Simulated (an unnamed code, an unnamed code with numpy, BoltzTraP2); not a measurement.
# Band extrema and thermoelectric coefficients of AlBP2 (invented, CuAu-ordered zincblende type), part 3 of 4

Wanted: the gap, valleys, effective masses and constant-relaxation-time transport of AlBP2 (invented, CuAu-ordered zincblende type).

unnamed code; DFT PBEsol, scalar-relativistic, plane waves, PAW.

So far, gap on the ground-state mesh (eV): step 2 (a first look on a coarse mesh) 0.511; step 3 (rough relaxation) 0.582; step 4 (relaxation) 0.520; step 5 (tighter thresholds) 0.518. The relaxed cell has a = 3.469, c = 5.217 Å (conventional setting).

## (8) Locating the extrema

The input, input.yaml:

```yaml
crystal:
  lattice:
    - [3.4690233601, 0.0, 0.0]
    - [0.0, 3.4690233601, 0.0]
    - [0.0, 0.0, 5.2169845813]
  atoms:
    - { symbol: B, position: [0.0, 0.0, 0.0] }
    - { symbol: Al, position: [0.5, 0.5, 0.5] }
    - { symbol: P, position: [0.0, 0.5, 0.2066937654] }
    - { symbol: P, position: [0.5, 0.0, 0.7933062346] }
kpoints:
  mp_grid: { grid: [10, 10, 8] }
hamiltonian:
  xc: pbesol
scf:
  occupations: { method: gaussian, width: 0.01 }
  n_extra_bands: 10
output:
  eigenvalues: true
  eigenstates:
    kpoints:
      - [0.420267204, 0.420267204, 0.0]
      - [0.429502593, 0.420267204, 0.0]
      - [0.420267204, 0.429502593, 0.0]
      - [0.420267204, 0.420267204, 0.013888889]
      - [0.42679761, 0.42679761, 0.0]
      - [0.42679761, 0.413736798, 0.0]
      - [0.42679761, 0.420267204, 0.009820928]
      - [0.42679761, 0.420267204, -0.009820928]
      - [0.420267204, 0.42679761, 0.009820928]
      - [0.420267204, 0.42679761, -0.009820928]
      - [0.411031815, 0.420267204, 0.0]
      - [0.420267204, 0.411031815, 0.0]
      - [0.420267204, 0.420267204, -0.013888889]
      - [0.413736798, 0.413736798, 0.0]
      - [0.413736798, 0.42679761, 0.0]
      - [0.413736798, 0.420267204, -0.009820928]
      - [0.413736798, 0.420267204, 0.009820928]
      - [0.420267204, 0.413736798, -0.009820928]
      - [0.420267204, 0.413736798, 0.009820928]
checkpoint:
  read: start.run
  write: ck
  compress: false
  write_wavefunctions: false
  write_every: 100000
```

Launch:

```sh
dft run input.yaml --threads 2 --pin off --max-ram 5120MiB --backend cpu --events-out ev --progress --plain --runs-dir out
```

Numbers of over 12 decimals in the logs are rounded to 6 here.

The program printed:

```text
[...]
Crystal: 4 atoms, lattice volume = 62.782 Å³
Basis set: ecut = 420 eV, 1237 PW (Γ)
Bands: 18, of which v1, the nominal top of the filled ones, is band 8 counted from 1 (7 counted from 0)
Symmetry: 8 space group operations
[...]
k-points: 105 of 800 (time reversal used)
[...]
--- Band table (eV; the first three rows and the last of 105) ---
  k-point 0: bands = [... 4 lower, 3.6205, 6.8274, 7.4668, 7.4668, 8.0588, 8.4191, 10.7817, 10.8197, ... 6 higher]
  k-point 1: bands = [... 4 lower, 3.6515, 6.4364, 7.2966, 7.2966, 8.0977, 8.5762, 10.6547, 11.0930, ... 6 higher]
  k-point 2: bands = [... 4 lower, 3.7321, 5.5554, 6.9382, 6.9382, 8.2223, 8.8638, 10.4828, 11.7527, ... 6 higher]
  k-point 104: bands = [... 4 lower, 2.5104, 2.5810, 2.8875, 2.8875, 11.2703, 11.2703, 11.4100, 12.6586, ... 6 higher]
[key lines of the parts left out:]
SCF converged after 6 iterations
Free energy (F): -2158.282750 eV
Fermi energy:    7.725959 eV
```

Elapsed: 5.5 s, on 2 threads of AMD EPYC 7R43, shared host; peak memory 0.47 GiB.

## (9) Effective masses

The curvature is taken from levels at small steps around each extremum, in 13 directions and at two step lengths.

input.yaml, the sections that differ from step 8:

```yaml
output:
  eigenvalues: true
  eigenstates:
    kpoints:
      - [0.419478409, 0.419478409, 0.0]
      - [0.423895307, 0.419478409, 0.0]
      - [0.419478409, 0.423895307, 0.0]
      - [0.419478409, 0.419478409, 0.006642471]
      - [0.422601628, 0.422601628, 0.0]
      - [0.422601628, 0.416355191, 0.0]
      - [0.422601628, 0.419478409, 0.004696936]
      - [0.422601628, 0.419478409, -0.004696936]
      [... 257 more points cut here ...]
# crystal, kpoints, hamiltonian, scf, checkpoint: as in step 8
```

The program printed:

```text
[...]
Crystal: 4 atoms, lattice volume = 62.782 Å³
Basis set: ecut = 420 eV, 1237 PW (Γ)
Bands: 18, of which v1, the nominal top of the filled ones, is band 8 counted from 1 (7 counted from 0)
Symmetry: 8 space group operations
[...]
k-points: 105 of 800 (time reversal used)
[...]
SCF iter   6: F=-2158.282750 eV  HF=-2158.282750 eV  |F-HF|=4.55e-13  |Δ(HF+E_count)|=    0.00e0  Δρ=3.08e-9  dr2=5.70e-15  ethr=1.00e-12  ⟨swp⟩=2.0  Hψ=7160  notcnv=0
SCF 1 converged in 6 iterations: F = -2158.282750 eV  dr2 = 5.70e-15
[...]
SCF converged after 6 iterations
Free energy (F): -2158.282750 eV
[...]
Internal energy: -2158.282750 eV  (E = F + TS)
E sigma→0 (E₀):  -2158.282750 eV
Fermi energy:    7.725959 eV
[...]
--- Band table (eV; the first three rows and the last of 105) ---
  k-point 0: bands = [... 4 lower, 3.6205, 6.8274, 7.4668, 7.4668, 8.0588, 8.4191, 10.7817, 10.8197, ... 6 higher]
  k-point 1: bands = [... 4 lower, 3.6515, 6.4364, 7.2966, 7.2966, 8.0977, 8.5762, 10.6547, 11.0930, ... 6 higher]
  k-point 2: bands = [... 4 lower, 3.7321, 5.5554, 6.9382, 6.9382, 8.2223, 8.8638, 10.4828, 11.7527, ... 6 higher]
  k-point 104: bands = [... 4 lower, 2.5104, 2.5810, 2.8875, 2.8875, 11.2703, 11.2703, 11.4100, 12.6586, ... 6 higher]
```

Wall time 13 s (2 threads); peak memory 0.47 GiB; 25 s of CPU time.

This step gave:

* gap: 0.503 eV
* least direct gap at the extrema: 0.592 eV

Principal masses from central differences at 0.008 and 0.03 1/Å; none where several bands meet, where no mass tensor could be fitted or where the gap at the point is too small for a parabola. Band extrema:

| band | point | k1 | k2 | k3 | valleys in the zone | degeneracy | E - E_VBM (eV) | direct gap there (eV) | m1 (m_e) | m2 (m_e) | m3 (m_e) | DOS mass of one valley (m_e) | conductivity mass (m_e) | non-parabolicity (1/eV) |
| --- | --- | --- | --- | --- | --- | --- | --- | --- | --- | --- | --- | --- | --- | --- |
| conduction | Γ-M 0.84 | 0.4195 | 0.4195 | 0 | 4 | 1 | 0.503 | 3.459 | 0.375 | 0.377 | 0.597 | 0.438 | 0.429 | - |
| conduction | Γ | 0 | 0 | 0 | 1 | 1 | 0.592 | 0.592 | 0.273 | 0.273 | 2.43 | 0.566 | 0.388 | - |
| conduction | R | 0 | -0.5 | -0.5 | 2 | 1 | 1.201 | 1.732 | 0.22 | 0.234 | 0.512 | 0.298 | 0.278 | - |
| valence | Γ | 0 | 0 | 0 | 1 | 2 | 0 | 0.592 | - | - | - | - | - | - |
| valence | R | 0 | -0.5 | -0.5 | 2 | 1 | -0.5302 | 1.732 | 0.16 | 5.22 | 5.4 | 1.65 | 0.454 | - |

Cartesian directions of the cell. Directional masses, by row:

| band | point | branch from the edge | offset from the edge (eV) | m along 100 (m_e) | m along 010 (m_e) | m along 001 (m_e) | m along 110 (m_e) | m along 101 (m_e) | m along 011 (m_e) | m along 111 (m_e) |
| --- | --- | --- | --- | --- | --- | --- | --- | --- | --- | --- |
| conduction | Γ-M 0.84 | 1 | 0 | 0.461 | 0.461 | 0.378 | 0.599 | 0.415 | 0.415 | 0.498 |
| conduction | Γ | 1 | 0 | 0.274 | 0.274 | 2.43 | 0.273 | 0.492 | 0.492 | 0.388 |
| conduction | R | 1 | 0 | 0.233 | 0.514 | 0.22 | 0.324 | 0.228 | 0.306 | 0.278 |
| valence | Γ | 1 | 0 | 6.43 | 6.43 | 0.457 | 0.33 | 0.856 | 0.856 | 0.364 |
| valence | Γ | 2 | 0 | 0.138 | 0.138 | 0.457 | 0.229 | 0.212 | 0.212 | 0.275 |
| valence | R | 1 | 0 | 0.16 | 5.37 | 5.2 | 0.312 | 0.311 | 5.35 | 0.454 |

The band alignment (eV, zero at the valence-band maximum):

```csv
,energy (eV)
conduction Γ-M 0.84,0.50
conduction Γ,0.59
conduction R,1.20
valence Γ,0.00
valence Γ,0.00
valence R,-0.53
```

The refined gap is 0.503 eV, 15 meV under the value on the ground-state mesh, which misses an extremum.

## (10) Transport from the interpolated bands

The bands are interpolated by star functions and summed on a fine mesh. With rigid bands and one relaxation time τ, the Seebeck coefficient is free of τ and the conductivities scale with it.

This step: DFT PBEsol, scalar-relativistic, plane waves, PAW (unnamed code with numpy post-processing).

This step gave:

* hole density-of-states mass at 300 K: 1.21 m_e, all valleys
* electron density-of-states mass at 300 K: 1.23 m_e, all valleys; rough where light
* gap used: 0.503 eV

Rigid bands, constant relaxation time; rows that the mesh does not resolve are left out; y agrees with x. Transport, by row, the first 40 of 48 rows:

| T (K) | doping (cm^-3, + holes) | mu - E_VBM (eV) | S x (uV/K) | S z (uV/K) | sigma/tau x (1/(Ω m s)) | sigma/tau z (1/(Ω m s)) | kappa_e/tau x (W/(m K s)) | kappa_e/tau z (W/(m K s)) | S² sigma/tau x (W/(m K² s)) | S² sigma/tau z (W/(m K² s)) | R_H, B along z (cm³/C) | Lorenz number (1e-8 V²/K²) | conductivity mass (m_e) | minority/majority carriers | mean S with tau ~ 1/DOS (uV/K) |
| --- | --- | --- | --- | --- | --- | --- | --- | --- | --- | --- | --- | --- | --- | --- | --- |
| 300 | -1.00e21 | 0.7672 | -44.9 | -35.5 | 4.36e19 | 4.93e19 | 3.17e14 | 3.49e14 | 8.76e10 | 6.23e10 | -0.00401 | 2.4 | 0.62 | 4.30e-15 | -24.9 |
| 300 | -3.00e20 | 0.6236 | -81.4 | -82.1 | 1.39e19 | 1.72e19 | 9.39e13 | 1.10e14 | 9.25e10 | 1.16e11 | -0.0135 | 2.2 | 0.562 | 3.70e-12 | -52.6 |
| 300 | -1.00e20 | 0.5563 | -135.6 | -143.6 | 5.27e18 | 6.18e18 | 3.31e13 | 3.83e13 | 9.69e10 | 1.27e11 | -0.0487 | 2.08 | 0.505 | 1.50e-10 | -85.3 |
| 300 | -3.00e19 | 0.508 | -217.7 | -227.7 | 1.71e18 | 1.92e18 | 1.00e13 | 1.15e13 | 8.12e10 | 9.95e10 | -0.179 | 1.97 | 0.474 | 3.30e-9 | -161.7 |
| 300 | -1.00e19 | 0.474 | -305.2 | -315.5 | 5.87e17 | 6.47e17 | 3.32e12 | 3.82e12 | 5.47e10 | 6.44e10 | -0.55 | 1.91 | 0.464 | 3.70e-8 | -247.8 |
| 300 | -3.00e18 | 0.4409 | -406.3 | -416.7 | 1.78e17 | 1.95e17 | 9.94e11 | 1.14e12 | 2.94e10 | 3.39e10 | -1.85 | 1.89 | 0.46 | 4.40e-7 | -348.5 |
| 300 | -1.00e18 | 0.4119 | -500.2 | -510.6 | 5.95e16 | 6.51e16 | 3.31e11 | 3.80e11 | 1.49e10 | 1.70e10 | -5.56 | 1.89 | 0.459 | 4.00e-6 | -442.2 |
| 300 | -1.00e17 | 0.3521 | -697.2 | -708 | 5.96e15 | 6.52e15 | 3.72e10 | 4.09e10 | 2.90e9 | 3.27e9 | -55.6 | 2.08 | 0.459 | 4.10e-4 | -639.3 |
| 300 | 1.00e17 | 0.1503 | 719 | 695.7 | 7.72e15 | 5.40e15 | 4.55e10 | 3.21e10 | 3.99e9 | 2.61e9 | 14.9 | 1.97 | 0.406 | 4.10e-4 | 664.8 |
| 300 | 1.00e18 | 0.0905 | 521.3 | 498.6 | 7.73e16 | 5.39e16 | 4.24e11 | 2.86e11 | 2.10e10 | 1.34e10 | 1.48 | 1.81 | 0.406 | 4.00e-6 | 467.4 |
| 300 | 3.00e18 | 0.0615 | 426.9 | 404.6 | 2.33e17 | 1.61e17 | 1.28e12 | 8.60e11 | 4.24e10 | 2.64e10 | 0.488 | 1.82 | 0.405 | 4.40e-7 | 373.3 |
| 300 | 1.00e19 | 0.0283 | 324 | 303 | 7.82e17 | 5.34e17 | 4.32e12 | 2.88e12 | 8.21e10 | 4.90e10 | 0.141 | 1.83 | 0.403 | 3.60e-8 | 271.5 |
| 300 | 3.00e19 | -0.006 | 232 | 214.3 | 2.39e18 | 1.57e18 | 1.34e13 | 8.72e12 | 1.29e11 | 7.21e10 | 0.0432 | 1.86 | 0.399 | 3.20e-9 | 183 |
| 300 | 1.00e20 | -0.0561 | 138.8 | 128.4 | 8.15e18 | 4.94e18 | 4.83e13 | 2.94e13 | 1.57e11 | 8.14e10 | 0.0109 | 1.98 | 0.398 | 1.40e-10 | 99.1 |
| 300 | 3.00e20 | -0.1313 | 73.6 | 68.8 | 2.34e19 | 1.32e19 | 1.55e14 | 8.66e13 | 1.27e11 | 6.25e10 | 0.00339 | 2.2 | 0.422 | 2.50e-12 | 41.7 |
| 300 | 1.00e21 | -0.2806 | 37.3 | 32.1 | 6.64e19 | 3.39e19 | 4.80e14 | 2.41e14 | 9.24e10 | 3.50e10 | 0.00149 | 2.41 | 0.507 | 2.40e-15 | 12.7 |
| 600 | -1.00e21 | 0.759 | -87.2 | -71.9 | 4.44e19 | 4.83e19 | 6.30e14 | 6.42e14 | 3.38e11 | 2.50e11 | -0.00371 | 2.31 | 0.617 | 4.00e-8 | -51 |
| 600 | -3.00e20 | 0.6047 | -147.5 | -141.1 | 1.37e19 | 1.64e19 | 1.79e14 | 1.89e14 | 2.99e11 | 3.26e11 | -0.0138 | 2.08 | 0.578 | 2.60e-6 | -102 |
| 600 | -1.00e20 | 0.5183 | -222.4 | -221.7 | 4.85e18 | 5.74e18 | 5.99e13 | 6.33e13 | 2.40e11 | 2.82e11 | -0.045 | 1.98 | 0.548 | 4.20e-5 | -166.4 |
| 600 | -3.00e19 | 0.4449 | -316.3 | -318.5 | 1.50e18 | 1.76e18 | 1.92e13 | 1.98e13 | 1.50e11 | 1.79e11 | -0.157 | 2.04 | 0.532 | 5.80e-4 | -256.2 |
| 600 | -1.00e19 | 0.385 | -398.4 | -405.8 | 5.12e17 | 5.96e17 | 1.01e13 | 8.82e12 | 8.13e10 | 9.81e10 | -0.468 | 2.99 | 0.524 | 0.0055 | -339 |
| 600 | -3.00e18 | 0.3243 | -407.4 | -456.6 | 1.75e17 | 1.96e17 | 1.42e13 | 9.58e12 | 2.91e10 | 4.09e10 | -1.24 | 11.6 | - | 0.056 | -366.2 |
| 600 | -1.00e18 | 0.2818 | -191.4 | -347.8 | 1.03e17 | 1.02e17 | 2.20e13 | 1.55e13 | 3.77e9 | 1.24e10 | -1.38 | 32.2 | - | 0.29 | -200.9 |
| 600 | -1.00e17 | 0.253 | 96.6 | -116.7 | 9.59e16 | 8.09e16 | 2.34e13 | 1.91e13 | 8.95e8 | 1.10e9 | -0.54 | 40.3 | - | 0.88 | 48.1 |
| 600 | 1.00e17 | 0.2461 | 164.8 | -46.7 | 9.86e16 | 7.96e16 | 2.29e13 | 1.94e13 | 2.68e9 | 1.74e8 | -0.309 | 39.2 | - | 0.88 | 110.7 |
| 600 | 1.00e18 | 0.2173 | 376 | 227.6 | 1.30e17 | 8.98e16 | 1.79e13 | 1.73e13 | 1.84e10 | 4.65e9 | 0.3 | 25.4 | - | 0.29 | 314.1 |
| 600 | 3.00e18 | 0.1748 | 461.2 | 408 | 2.56e17 | 1.59e17 | 1.11e13 | 1.08e13 | 5.45e10 | 2.65e10 | 0.315 | 8.2 | - | 0.056 | 403.1 |
| 600 | 1.00e19 | 0.1139 | 402.4 | 383.5 | 7.84e17 | 4.72e17 | 1.12e13 | 7.86e12 | 1.27e11 | 6.94e10 | 0.116 | 2.47 | 0.417 | 0.0055 | 346.9 |
| 600 | 3.00e19 | 0.0535 | 313.5 | 299.1 | 2.33e18 | 1.38e18 | 2.65e13 | 1.53e13 | 2.29e11 | 1.24e11 | 0.0388 | 1.88 | 0.419 | 5.70e-4 | 259.2 |
| 600 | 1.00e20 | -0.0217 | 215.3 | 203.1 | 7.71e18 | 4.45e18 | 8.80e13 | 4.80e13 | 3.57e11 | 1.84e11 | 0.0113 | 1.88 | 0.425 | 4.00e-5 | 163.1 |
| 600 | 3.00e20 | -0.1124 | 135.7 | 125.4 | 2.22e19 | 1.22e19 | 2.76e14 | 1.42e14 | 4.10e11 | 1.93e11 | 0.00384 | 2.04 | 0.447 | 2.30e-6 | 86.1 |
| 600 | 1.00e21 | -0.2689 | 77.4 | 64.4 | 6.53e19 | 3.26e19 | 9.37e14 | 4.27e14 | 3.91e11 | 1.35e11 | 0.00148 | 2.35 | 0.518 | 3.30e-8 | 29 |
| 900 | -1.00e21 | 0.7437 | -125.5 | -106.1 | 4.52e19 | 4.71e19 | 9.55e14 | 9.12e14 | 7.12e11 | 5.30e11 | -0.0035 | 2.28 | 0.615 | 1.20e-5 | -76.5 |
| 900 | -3.00e20 | 0.5726 | -198.8 | -184.9 | 1.37e19 | 1.56e19 | 2.81e14 | 2.69e14 | 5.42e11 | 5.32e11 | -0.0132 | 2.15 | 0.59 | 3.80e-4 | -142.7 |
| 900 | -1.00e20 | 0.4637 | -274.6 | -267.8 | 4.73e18 | 5.42e18 | 1.22e14 | 1.04e14 | 3.57e11 | 3.89e11 | -0.0409 | 2.6 | 0.571 | 0.0046 | -214.4 |
| 900 | -3.00e19 | 0.3654 | -302.9 | -331.3 | 1.62e18 | 1.79e18 | 1.30e14 | 8.31e13 | 1.48e11 | 1.97e11 | -0.112 | 7.57 | - | 0.051 | -254.4 |
| 900 | -1.00e19 | 0.2989 | -149.1 | -271.6 | 9.38e17 | 9.13e17 | 1.92e14 | 1.24e14 | 2.08e10 | 6.73e10 | -0.125 | 20.3 | - | 0.28 | -144.9 |
| 900 | -3.00e18 | 0.2644 | 19.1 | -153.7 | 8.61e17 | 7.33e17 | 2.07e14 | 1.48e14 | 3.15e8 | 1.73e10 | -0.0656 | 25.4 | - | 0.66 | -9.8 |
| 900 | -1.00e18 | 0.2537 | 74.4 | -104.7 | 8.71e17 | 7.06e17 | 2.05e14 | 1.53e14 | 4.82e9 | 7.74e9 | -0.0421 | 25.5 | - | 0.87 | 36.7 |
| 900 | -1.00e17 | 0.2489 | 98.8 | -81.2 | 8.80e17 | 6.98e17 | 2.03e14 | 1.54e14 | 8.59e9 | 4.60e9 | -0.0317 | 25.3 | - | 0.99 | 57.5 |

Mean of the diagonal. The Seebeck coefficient by p-type doping:

```csv
p-type doping (cm^-3),300 K (μV/K),600 K (μV/K),900 K (μV/K)
1.0e17,711,94.3,44.1
1.0e18,514,326,67.8
3.0e18,420,443,118
1.0e19,317,396,244
3.0e19,226,309,318
1.0e20,135,211,261
3.0e20,72,132,181
1.0e21,35.6,73.1,110
```

The density of states has structure finer than the step of the table below, so its rows give means over 0.1 eV, whole bins alone (the curve runs from -1.5 to 2 eV). Peaks (eV: height): -1.08: 1.37, -0.98: 1.42, -0.88: 1.46, -0.80: 1.62, -0.74: 1.42, -0.62: 1.58, 1.92: 2.18.

Density of states against energy, zero at the valence-band maximum; means over each step:

energy (eV), density of states (states/eV/cell) and a bar:
```
     -1.4       1.19 ##################
     -1.3       1.15 #################
     -1.2       1.13 #################
     -1.1       1.13 #################
     -1.0       1.19 ##################
     -0.9       1.23 ##################
     -0.8       1.24 ##################
     -0.7       1.30 ###################
     -0.6       1.43 #####################
     -0.5       0.85 #############
     -0.4       0.55 ########
     -0.3       0.41 ######
     -0.2       0.29 ####
     -0.1       0.18 ###
      0.0       0.04 #
      0.1       0.00 
      0.2       0.00 
      0.3       0.00 
      0.4       0.00 
      0.5       0.04 #
      0.6       0.21 ###
      0.7       0.31 #####
      0.8       0.40 ######
      0.9       0.49 #######
      1.0       0.60 #########
      1.1       0.71 ###########
      1.2       0.82 ############
      1.3       0.97 ##############
      1.4       1.14 #################
      1.5       1.30 ###################
      1.6       1.57 #######################
      1.7       1.71 #########################
      1.8       1.82 ###########################
      1.9       2.03 ##############################
```

The hot, lightly doped rows show conduction by both carriers. Its onset is set by the gap, which a semilocal level does not get right.

Settings: bands on 16×16×12 points, 1982 star functions (5 a point), sums on 96×96×63; no shift of the gap.

The thermal density-of-states mass of electrons, 1.2 mₑ, agrees with 1.1 mₑ from the curvature and the valley count.

(Continued in part 4 of 4.)

[Launcher and loader lines and one remark on files are left out of these logs.]

[Logs are printed without paths, hosts, clocks, repeated set-up lines and the standing remarks that a program may print on its own settings, such as how far it seeks lower states.]

[Hosts, paths, dates, database ids (printed as entryN), source tags and the programs' standing remarks are cut or masked in the printed files.]
